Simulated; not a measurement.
# Calculated records

```
BeAl2Ge2, from a guessed structure to a relaxed one
1.0
     3.98290    0.00000    0.00000
    -1.99145    3.44930    0.00000
     0.00000    0.00000    6.37836
Ge Al Be
2 2 1
Direct
  0.33333 0.66667 0.19306
  0.66667 0.33333 0.80694
  0.33333 0.66667 0.62399
  0.66667 0.33333 0.37601
  0.00000 0.00000 0.00000
# method: DFT, PBE, plane-wave PAW, files of the set soft_1, scalar-relativistic, no spin, cell and ions relaxed at zero pressure; PAW set soft_1 (and 1 further level or step)
# program: unnamed code
# settings of one run: cutoff 420 eV, 8×8×4 k-mesh, Fermi-Dirac occupations, smearing width 0.05 eV, PAW set soft 1
# cost: 2 runs, 10 s in all on 4 threads of Arm Neoverse V2, shared host (the runs of this entry)
# notes: Bands cross the Fermi level, so it is a metal or semimetal at this level.
# space group, relaxed: P-3m1
# conventional cell: a = 3.983, b = 3.983, c = 6.378 Å; α = 90.0°, β = 90.0°, γ = 120.0°
# volume per atom: 17.53 Å³ (guess 16.88)
```

[Logs are printed without paths, hosts, clocks, repeated set-up lines and the standing remarks that a program may print on its own settings, such as how far it seeks lower states.]

[Hosts, paths, dates, database ids (printed as entryN), source tags and the programs' standing remarks are cut or masked in the printed files.]
